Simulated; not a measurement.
# Zn chain started as a strip of triangles: one chain at several levels of theory

How many channels does the Zn chain started as a strip of triangles carry, and how sure is the answer?

Calculated with an electronic-structure code; DFT PBE, plane waves, PAW; relaxation of a chain's period, in the first sound run; inputs show where later runs differ.

## 1. Set-up

The cell holds 2 atoms: 2 Zn. Its edges and angles: a = 9.000 Å, b = 7.500 Å, c = 2.388 Å, α = 90.0°, β = 90.0°, γ = 90.0°. Vacuum lies along a and b. The structure's axis is c.

## 2. The relaxed wire, level PBE, cutoff 420 eV

Band widths follow the bond lengths, so the chain is relaxed first. The atoms and the third cell vector are free; the box across stays fixed as vacuum. Moments are seeded so that a magnetic state can form if it lies lower. A Fermi-Dirac smearing is set since the result may be a metal. The pressure printed is a third of the stress's trace over the whole box, vacuum included; only the stress along the axis is relaxed.

input.yaml reads:

```yaml
crystal:
  lattice:
    - [9.0, 0.0, 0.0]
    - [0.0, 7.5, 0.0]
    - [0.0, 0.0, 2.38754]
  atoms:
    - { symbol: Zn, position: [0.386675556, 0.5, 0.0], spin: 0.5 }
    - { symbol: Zn, position: [0.613324444, 0.5, 0.5], spin: 0.5 }
magnetization:
  spin_polarized: true
kpoints:
  mp_grid: { grid: [1, 1, 34] }
scf:
  occupations: { method: fermi_dirac, width: 0.05 }
hamiltonian:
  xc: pbe
relax:
  cell: { fix: [a, b, alpha, beta, gamma] }
  max_steps: 60
```

Run with:

```sh
> dft run input.yaml --threads 4 --pin off --max-ram 8192MiB --backend cpu --events-out ev --progress --plain --runs-dir out
```

Numbers of over 12 decimals in the logs are rounded to 6 here.

What it wrote:

```text
Engine: dft, aarch64-unknown-linux-gnu
Pseudopotentials: kind: paw
Pseudopotential: Zn, paw, valence charge 12, recommended cutoff 420 eV (normal), Zn.paw
Functional definition: PBE
  parameter kappa = 0.804
  parameter beta = 0.066725
  exchange = pbe_x(kappa = kappa, mu = beta*pi^2/3)
  correlation = pbe_c(beta = beta)
Crystal: 2 atoms, lattice volume = 161.159 Å³
Basis set: ecut = 420 eV, 3097 PW (Γ), exchange–correlation on 128×108×32 points (8 copies of the dense FFT grid, shifted against one another)
Bands: 17, of which v1, the nominal top of the filled ones, is band 12 counted from 1 (11 counted from 0)
Symmetry: 8 space group operations
Space group: Pmma (ITA 51), of the structure as read, at distance tolerance 5.4e-5 Å
Magnetic group: BNS 51.289 (UNI 387), of the structure as read, at distance tolerance 5.4e-5 Å
k-points: 18 of 34
Non-local potential: Zn, projectors of the file, l = 0: 2, l = 1: 2, l = 2: 3, l = 3: 1
PAW form: soft (Blöchl's): semilocal exchange-correlation on the pseudo side does not see the compensation charge
PAW one-centre angular grid: Zn, 590 points (default); XC on 64 Gauss nodes
Initial density: superposition of atomic densities (neutral atoms: chi_scale 0, normalization atom)
Starting moments: Σ|m| = 1 μB on 2 of 2 sites
Initial wavefunctions: pseudopotential atomic-orbital guess
Functional: x = pbe(κ = 0.804, μ = 0.219515), c = pbe(β = 0.066725)
iter 1 solved again at ethr=2.42e-3 eV; its pass at ethr=3.10e-3 eV (dr2=5.81e-1 eV) is discarded
SCF iter   1: F=—  HF=-6636.319707 eV  |F-HF|=—  |Δ(HF+E_count)|=         —  Δρ=3.35e-2 (↑3.35e-2 ↓1.74e-2)  dr2=6.01e-1  dr2_m=8.92e-1  M=0.127 μB ∫|m|=0.128 μB  β_m=0.30  ethr=2.42e-3  ⟨swp⟩=1.0  Hψ=4453  notcnv=0
preconditioner: auto → LDOS  [metal: Δε(μ)=0.103 eV  Ē_g=10.200 eV  σ=0.050 eV  W_gap=0.47  n_scr=20 (ndim 8)  ℏωp=14.3 eV  f_vac=0.647  D(μ)=1.04/eV (n_scr^D=4)]
spin=Collinear: LDOS preconditioning applied to the charge; magnetization (m = ρ↑ − ρ↓) channel mixes plain (no charge-response kernel on spin).
SCF iter   2: F=—  HF=-6636.216078 eV  |F-HF|=—  |Δ(HF+E_count)|=   1.04e-1  Δρ=1.95e-2 (↑1.95e-2 ↓1.67e-2)  dr2=1.25e-1  dr2_m=4.61e-1  M=0.089 μB ∫|m|=0.089 μB  β_m=0.30  ethr=2.42e-3  ⟨swp⟩=2.0  Hψ=1201  notcnv=0
SCF iter   3: F=—  HF=-6636.214422 eV  |F-HF|=—  |Δ(HF+E_count)|=   1.66e-3  Δρ=1.33e-2 (↑1.33e-2 ↓1.25e-2)  dr2=3.34e-2  dr2_m=2.36e-1  M=0.060 μB ∫|m|=0.061 μB  β_m=0.30  ethr=5.23e-4  ⟨swp⟩=2.0  Hψ=1037  notcnv=0  defer=14
SCF iter   4: F=—  HF=-6636.225103 eV  |F-HF|=—  |Δ(HF+E_count)|=   1.07e-2  Δρ=9.34e-3 (↑8.86e-3 ↓9.34e-3)  dr2=4.88e-3  dr2_m=1.21e-1  M=0.042 μB ∫|m|=0.043 μB  β_m=0.30  ethr=1.39e-4  ⟨swp⟩=2.8  Hψ=1174  notcnv=0  defer=18
SCF iter   5: F=—  HF=-6636.234062 eV  |F-HF|=—  |Δ(HF+E_count)|=   8.96e-3  Δρ=6.57e-3 (↑6.33e-3 ↓6.57e-3)  dr2=4.31e-4  dr2_m=6.12e-2  M=0.034 μB ∫|m|=0.035 μB  β_m=0.30  ethr=2.03e-5  ⟨swp⟩=2.2  Hψ=1186  notcnv=0  defer=18
SCF iter   6: F=—  HF=-6636.237556 eV  |F-HF|=—  |Δ(HF+E_count)|=   3.49e-3  Δρ=4.73e-3 (↑4.47e-3 ↓4.73e-3)  dr2=2.44e-4  dr2_m=3.11e-2  M=0.027 μB ∫|m|=0.027 μB  β_m=0.30  ethr=1.80e-6  ⟨swp⟩=2.4  Hψ=857  notcnv=0  defer=18
SCF iter   7: F=—  HF=-6636.239539 eV  |F-HF|=—  |Δ(HF+E_count)|=   1.98e-3  Δρ=3.30e-3 (↑3.30e-3 ↓3.24e-3)  dr2=6.31e-6  dr2_m=1.58e-2  M=0.022 μB ∫|m|=0.022 μB  β_m=0.30  ethr=1.02e-6  ⟨swp⟩=2.1  Hψ=1102  notcnv=0  defer=18
Mixer restart at iter 7: flushing history
spin-set hold released at iteration 7 (site moments contracting): the magnetisation degrees of freedom join the quasi-Newton model from the next iteration; the mixer history was flushed
SCF iter   8: F=—  HF=-6636.240415 eV  |F-HF|=—  |Δ(HF+E_count)|=   8.76e-4  Δρ=2.36e-3 (↑2.36e-3 ↓2.31e-3)  dr2=3.90e-6  dr2_m=8.03e-3  M=0.017 μB ∫|m|=0.018 μB  β_m=0.65  ethr=2.63e-8  ⟨swp⟩=2.0  Hψ=1038  notcnv=0  defer=18
SCF iter   9: F=—  HF=-6636.241405 eV  |F-HF|=—  |Δ(HF+E_count)|=   9.90e-4  Δρ=5.21e-5 (↑5.21e-5 ↓3.82e-5)  dr2=2.34e-6  dr2_m=2.26e-6  M=0.005 μB ∫|m|=0.005 μB  β_m=0.79  ethr=1.62e-8  ⟨swp⟩=3.4  Hψ=1423  notcnv=0  defer=18
SCF iter  10: F=—  HF=-6636.241431 eV  |F-HF|=—  |Δ(HF+E_count)|=   2.56e-5  Δρ=4.69e-5 (↑3.42e-5 ↓4.69e-5)  dr2=4.26e-6  dr2_m=7.22e-7  M=0.003 μB ∫|m|=0.003 μB  β_m=0.69  ethr=9.76e-9  ⟨swp⟩=2.1  Hψ=1092  notcnv=0  defer=18
SCF iter  11: F=—  HF=-6636.241431 eV  |F-HF|=—  |Δ(HF+E_count)|=   9.94e-8  Δρ=2.52e-5 (↑2.52e-5 ↓1.86e-5)  dr2=6.13e-7  dr2_m=4.84e-7  M=0.002 μB ∫|m|=0.003 μB  β_m=0.73  ethr=9.76e-9  ⟨swp⟩=2.0  Hψ=1030  notcnv=0  defer=18
SCF iter  12: F=—  HF=-6636.241434 eV  |F-HF|=—  |Δ(HF+E_count)|=   2.68e-6  Δρ=9.97e-6 (↑9.97e-6 ↓8.28e-6)  dr2=4.84e-8  dr2_m=1.10e-7  M=0.001 μB ∫|m|=0.001 μB  β_m=0.86  ethr=4.17e-10  ⟨swp⟩=3.0  Hψ=2571  notcnv=0
SCF iter  13: F=—  HF=-6636.241435 eV  |F-HF|=—  |Δ(HF+E_count)|=   8.18e-7  Δρ=2.93e-6 (↑2.93e-6 ↓2.23e-6)  dr2=2.16e-8  dr2_m=6.82e-9  M=0.000 μB ∫|m|=0.000 μB  β_m=0.74  ethr=2.02e-10  ⟨swp⟩=5.0  Hψ=2156  notcnv=0
SCF iter  14: F=—  HF=-6636.241435 eV  |F-HF|=—  |Δ(HF+E_count)|=   4.84e-8  Δρ=3.21e-7 (↑3.21e-7 ↓2.56e-7)  dr2=1.07e-10  dr2_m=1.05e-10  M=0.000 μB ∫|m|=0.000 μB  β_m=0.87  ethr=8.99e-11  ⟨swp⟩=4.0  Hψ=2002  notcnv=0
SCF iter  15: F=-6636.241435 eV  HF=-6636.241435 eV  |F-HF|=1.82e-11  |Δ(HF+E_count)|=  7.34e-10  Δρ=6.64e-8 (↑6.64e-8 ↓6.37e-8)  dr2=1.94e-12  dr2_m=5.98e-12  M=0.000 μB ∫|m|=0.000 μB  ethr=1.00e-12  ⟨swp⟩=2.9  Hψ=1245  notcnv=0
WARN: the starting moments were not kept: the SCF closed with an absolute magnetisation of 5.3e-6 μB, where they sum to 1 μB in size (2 sites). That is at most 0.1 of that sum. Measured as dr2_m measures the in/out step, that magnetisation stands 1.8e-12 eV from none, at or under the dr2_threshold of 1.0e-7 eV: it is no larger than a step whose dr2_m would equal this threshold. The system may hold no moment; this SCF [...]
SCF 1 converged in 15 iterations: F = -6636.241435 eV  dr2 = 1.94e-12
  greatest PAW one-centre occupation: 0.984 electrons in one spin orbital (limit 2), on the Zn atom at site 1 (counted from 0), in its partial waves of l = 2
relax step   1: F+E_penalty+E_count = -6636.24143456 eV  Δ(F+E_penalty+E_count) = +0.000e0 eV  max|allowed force component| = 1.532e0 eV/Å  Δτ_max = 0.0000 Å  P = +2.235 GPa  Ω = 161.159 Å³  fix = [a, b, alpha, beta, gamma]  reactions: a +3.304, b +0.163 GPa  (15 SCF iters, dr2 threshold 1.00e-7 eV, accepted)
Crystal: 2 atoms, lattice volume = 163.785 Å³
[...]
Initial wavefunctions: pseudopotential atomic-orbital guess (no wavefunctions were taken with the density)
iter 1 solved again at ethr=9.50e-7 eV; its pass at ethr=3.10e-3 eV (dr2=2.28e-4 eV) is discarded
SCF iter   1: F=—  HF=-6636.504832 eV  |F-HF|=—  |Δ(HF+E_count)|=         —  Δρ=1.80e-4 (↑1.80e-4 ↓1.80e-4)  dr2=1.61e-4  dr2_m=7.46e-12  M=0.000 μB ∫|m|=0.000 μB  β_m=0.30  ethr=9.50e-7  ⟨swp⟩=2.9  Hψ=4844  notcnv=0
preconditioner: auto → LDOS  [metal: Δε(μ)=0.026 eV  Ē_g=9.966 eV  σ=0.050 eV  W_gap=0.13  n_scr=20 (ndim 8)  ℏωp=14.0 eV  f_vac=0.630  D(μ)=2.34/eV (n_scr^D=10)]
spin=Collinear: LDOS preconditioning applied to the charge; magnetization (m = ρ↑ − ρ↓) channel mixes plain (no charge-response kernel on spin).
SCF iter   2: F=—  HF=-6636.508243 eV  |F-HF|=—  |Δ(HF+E_count)|=   3.41e-3  Δρ=1.23e-4 (↑1.23e-4 ↓1.23e-4)  dr2=4.33e-5  dr2_m=9.42e-12  M=0.000 μB ∫|m|=0.000 μB  β_m=0.45  ethr=6.73e-7  ⟨swp⟩=2.0  Hψ=806  notcnv=0
SCF iter   3: F=—  HF=-6636.511942 eV  |F-HF|=—  |Δ(HF+E_count)|=   3.70e-3  Δρ=4.39e-5 (↑4.39e-5 ↓4.38e-5)  dr2=1.19e-5  dr2_m=1.42e-11  M=0.000 μB ∫|m|=0.000 μB  β_m=0.54  ethr=1.80e-7  ⟨swp⟩=2.3  Hψ=890  notcnv=0
SCF iter   4: F=—  HF=-6636.512283 eV  |F-HF|=—  |Δ(HF+E_count)|=   3.41e-4  Δρ=3.09e-5 (↑3.09e-5 ↓3.09e-5)  dr2=1.10e-5  dr2_m=1.13e-11  M=0.000 μB ∫|m|=0.000 μB  β_m=0.68  ethr=4.97e-8  ⟨swp⟩=2.8  Hψ=1066  notcnv=0
SCF iter   5: F=—  HF=-6636.512408 eV  |F-HF|=—  |Δ(HF+E_count)|=   1.26e-4  Δρ=1.31e-5 (↑1.31e-5 ↓1.31e-5)  dr2=3.58e-6  dr2_m=6.76e-12  M=0.000 μB ∫|m|=0.000 μB  β_m=0.77  ethr=4.57e-8  ⟨swp⟩=2.1  Hψ=810  notcnv=0
SCF iter   6: F=—  HF=-6636.512450 eV  |F-HF|=—  |Δ(HF+E_count)|=   4.16e-5  Δρ=7.35e-6 (↑7.35e-6 ↓7.34e-6)  dr2=1.96e-6  dr2_m=4.23e-12  M=0.000 μB ∫|m|=0.000 μB  β_m=0.83  ethr=1.49e-8  ⟨swp⟩=2.2  Hψ=812  notcnv=0
SCF iter   7: F=—  HF=-6636.512463 eV  |F-HF|=—  |Δ(HF+E_count)|=   1.27e-5  Δρ=2.20e-6 (↑2.20e-6 ↓2.20e-6)  dr2=1.96e-7  dr2_m=1.41e-12  M=0.000 μB ∫|m|=0.000 μB  β_m=0.83  ethr=8.18e-9  ⟨swp⟩=2.2  Hψ=812  notcnv=0
SCF iter   8: F=—  HF=-6636.512463 eV  |F-HF|=—  |Δ(HF+E_count)|=   2.49e-7  Δρ=5.85e-7 (↑5.81e-7 ↓5.85e-7)  dr2=8.96e-9  dr2_m=5.47e-13  M=0.000 μB ∫|m|=0.000 μB  β_m=0.92  ethr=8.17e-10  ⟨swp⟩=1.8  Hψ=663  notcnv=0
SCF iter   9: F=—  HF=-6636.512463 eV  |F-HF|=—  |Δ(HF+E_count)|=  9.30e-10  Δρ=8.44e-8 (↑7.96e-8 ↓8.44e-8)  dr2=1.57e-10  dr2_m=3.01e-13  M=0.000 μB ∫|m|=0.000 μB  β_m=0.89  ethr=3.73e-11  ⟨swp⟩=2.0  Hψ=700  notcnv=0
SCF iter  10: F=—  HF=-6636.512427 eV  |F-HF|=—  |Δ(HF+E_count)|=   3.59e-5  Δρ=3.28e-7 (↑3.25e-7 ↓3.28e-7)  dr2=3.47e-9  dr2_m=1.74e-13  M=0.000 μB ∫|m|=0.000 μB  β_m=0.89  ethr=1.00e-12  ⟨swp⟩=4.1  Hψ=1482  notcnv=0
SCF iter  11: F=—  HF=-6636.512427 eV  |F-HF|=—  |Δ(HF+E_count)|=  5.05e-10  Δρ=3.31e-7 (↑3.28e-7 ↓3.31e-7)  dr2=3.45e-9  dr2_m=1.70e-13  M=0.000 μB ∫|m|=0.000 μB  β_m=0.94  ethr=1.00e-12  ⟨swp⟩=1.3  Hψ=622  notcnv=0
SCF iter  12: F=—  HF=-6636.512427 eV  |F-HF|=—  |Δ(HF+E_count)|=  6.98e-10  Δρ=4.39e-7 (↑4.37e-7 ↓4.39e-7)  dr2=6.10e-9  dr2_m=1.41e-13  M=0.000 μB ∫|m|=0.000 μB  β_m=0.97  ethr=1.00e-12  ⟨swp⟩=2.0  Hψ=698  notcnv=0
SCF iter  13: F=—  HF=-6636.512427 eV  |F-HF|=—  |Δ(HF+E_count)|=   2.42e-9  Δρ=9.97e-8 (↑9.97e-8 ↓9.46e-8)  dr2=1.19e-10  dr2_m=1.57e-13  M=0.000 μB ∫|m|=0.000 μB  β_m=0.81  ethr=1.00e-12  ⟨swp⟩=2.4  Hψ=1096  notcnv=0
SCF iter  14: F=—  HF=-6636.512427 eV  |F-HF|=—  |Δ(HF+E_count)|=  1.11e-10  Δρ=1.27e-7 (↑1.21e-7 ↓1.27e-7)  dr2=3.49e-10  dr2_m=1.25e-13  M=0.000 μB ∫|m|=0.000 μB  β_m=0.62  ethr=1.00e-12  ⟨swp⟩=2.0  Hψ=1059  notcnv=0  recentre
SCF iter  15: F=—  HF=-6636.512427 eV  |F-HF|=—  |Δ(HF+E_count)|=  3.64e-11  Δρ=7.14e-8 (↑7.14e-8 ↓7.00e-8)  dr2=1.41e-10  dr2_m=8.22e-14  M=0.000 μB ∫|m|=0.000 μB  β_m=0.81  ethr=1.00e-12  ⟨swp⟩=3.1  Hψ=1076  notcnv=0
SCF iter  16: F=—  HF=-6636.512427 eV  |F-HF|=—  |Δ(HF+E_count)|=  7.46e-11  Δρ=3.36e-8 (↑3.36e-8 ↓3.24e-8)  dr2=3.10e-11  dr2_m=5.53e-14  M=0.000 μB ∫|m|=0.000 μB  β_m=0.91  ethr=1.00e-12  ⟨swp⟩=1.3  Hψ=628  notcnv=0
SCF iter  17: F=-6636.512427 eV  HF=-6636.512427 eV  |F-HF|=5.46e-12  |Δ(HF+E_count)|=  1.27e-11  Δρ=1.49e-8 (↑1.49e-8 ↓1.43e-8)  dr2=5.89e-12  dr2_m=2.64e-14  M=0.000 μB ∫|m|=0.000 μB  ethr=1.00e-12  ⟨swp⟩=4.9  Hψ=2141  notcnv=0
the starting moments were not kept: the SCF closed with an absolute magnetisation of 2.6e-6 μB, where they sum to 1 μB in size (2 sites). That is at most 0.1 of that sum. Measured as dr2_m measures the in/out step, that magnetisation stands 2.5e-13 eV from none, at or under the dr2_threshold of 2.0e-11 eV: it is no larger than a step whose dr2_m would equal this threshold.
SCF 7 converged in 17 iterations: F = -6636.512427 eV  dr2 = 5.89e-12
relax step   7: F+E_penalty+E_count = -6636.51242704 eV  Δ(F+E_penalty+E_count) = -6.775e-4 eV  max|allowed force component| = 1.789e-3 eV/Å  Δτ_max = 0.0000 Å  P = +0.069 GPa  Ω = 167.869 Å³  fix = [a, b, alpha, beta, gamma]  reactions: a +0.160, b +0.057 GPa  stress off target by 1.02e-2 GPa on what of the cell is left free  SCF on the basis re-selected at this cell (its energy is not comparable with the rows above)  (17 SCF iters)
basis re-selected at this cell: Δ(F+E_penalty+E_count) = -6.775e-4 eV, ΔP = -0.007 GPa vs the last step (what re-selecting the basis moved, of the pressure what is left beyond the Pulay correction that the steps carried, after the strain that the cell walked since its last selection, with what the two solves' SCF thresholds leave and, on support functions, any second-order correction that the steps lacked; it is no measure of the basis error at this ecutwfc). The dense FFT grid was sized anew with the basis: this SCF ran on 64×54×18 points, the steps before it on 64×54×16, so part of this shift can come from that change (see relax.cell in the input reference). [rest of the remark cut]
SCF converged after 17 iterations
Magnetization: 0.0000 μB (12.0000 up, 12.0000 down)
Absolute magnetization: 0.0000 μB (∫|ρ↑−ρ↓|, with the PAW one-centre terms)
Spin contamination: 0.0000 ħ² per cell (⟨S²⟩ above its minimum at these occupations)
Per-site moments (μB) at R_I (Å): [(1.552223313193326e-7, 1.025865), (1.5522233130856298e-7, 1.025865)]
Free energy (F): -6636.512427 eV
Harris-Foulkes:  -6636.512427 eV  (|F-HF|=5.46e-12)
Internal energy: -6636.494415 eV  (E = F + TS)
E sigma→0 (E₀):  -6636.503421 eV
Entropy (-TS):   -0.018012 eV (-9.006 meV/atom)
Fermi energy:    -0.907672 eV
--- Per-component energies (eV) ---
  E_band       = -179.245635
  E_kinetic    = 259.835073
  E_local      = -6958.375728  (includes V_loc(G=0)·N_el)
  E_nonlocal   = 1221.591643
  E_hartree    = 3091.033403
  E_xc         = -272.535954
  E_vxc        = -100.869280  (∫ρ·V_xc dr)
  E_paw        = -3649.503294  (= ΣΔE_a)
  E_vpaw       = -783.493458  (= ΣTr[D̂ρ^β])
  E_aug_tail   = -0.000708  (compensation charges beyond the density's cutoff)
  E_ewald      = -328.538849
  E_smearing   = -0.018012  (= −TS)
  E_closure    = 0.000000  (closes the sum)
  Σ components = -6636.512427   (vs F -6636.512427, Δ=0.00e0)
--- Forces (eV/Å), atoms counted from 1 ---
  atom   1  Zn     0.00178852     0.00000000     0.00000000
  atom   2  Zn    -0.00178852     0.00000000     0.00000000
  max |Σ_I F_I| component: 4.34e-19 eV/Å
--- Stress (GPa, compression-positive) ---
        0.160429       0.000000       0.000000
        0.000000       0.057339       0.000000
        0.000000       0.000000      -0.010171
  P = ⅓ Tr σ = 0.0692 GPa (0.692 kbar)
--- Relaxed structure (6 steps of the walk, 6 accepted, 1 SCFs on fresh bases) ---
  F+E_penalty+E_count = -6636.51242704 eV   max|allowed force component| = 1.789e-3 eV/Å   (the final SCF, on the basis selected at the relaxed cell)
  cell:  # Å, volume = 167.8688 Å³
    - [9.0, 0.0, 0.0]
    - [0.0, 7.5, 0.0]
    - [0.0, 0.0, 2.486945]
  atoms:
    - { symbol: Zn, position: [0.364341, 0.5, 0.0] }
    - { symbol: Zn, position: [0.635659, 0.5, 0.5] }
```

Wall time 18 s (4 threads of Arm Neoverse V1, shared host); peak memory 0.48 GiB; 68 s of CPU time.

Relaxation path:

```
step  energy less that of the first step (eV)  largest force component (eV/Å)  pressure (GPa)  volume (Å³)
   1                                   0.0000                          1.5315            2.23       161.16
   2                                  -0.1413                          0.8849            1.35       163.79
   3                                  -0.2347                          0.3850            0.55       167.26
   4                                  -0.2632                          0.1108           -0.01       167.22
   5                                  -0.2698                          0.0398            0.13       167.79
   6                                  -0.2703                          0.0016            0.08       167.87
  7*                                  -0.2710                          0.0018            0.07       167.87
```

Relaxation steps marked * repeat the geometry before them on a plane-wave basis chosen anew for their cell, so energy and pressure can jump there.

The run keeps the 8 symmetry operations that it works with, so distortions that break them were not tested.

```
cell as run  before  after  change
      c (Å)   2.388  2.487  +4.2 %
```

The atoms that moved most (Å, along periodic axes as changes of fractional coordinates times the final cell, across vacuum about the mean position):

```
atom      dx     dy     dz  length
 Zn1  -0.201  0.000  0.000   0.201
 Zn2   0.201  0.000  0.000   0.201
```

Final coordinates:

```
Zn
1.0
     9.00000    0.00000    0.00000
     0.00000    7.50000    0.00000
     0.00000    0.00000    2.48695
Zn
2
Direct
  0.36434 0.50000 0.00000
  0.63566 0.50000 0.50000
```

Numbers from this step:

- energy at zero smearing: -6636.5034 eV
- cell length along the wire: 2.487 Å

The cell's length comes to 2.487 Å with no moment.

[end of part 1 of 4]

[Logs are printed without paths, hosts, clocks, repeated set-up lines and the standing remarks that a program may print on its own settings, such as how far it seeks lower states.]

[Hosts, paths, dates, database ids (printed as entryN), source tags and the programs' standing remarks are cut or masked in the printed files.]
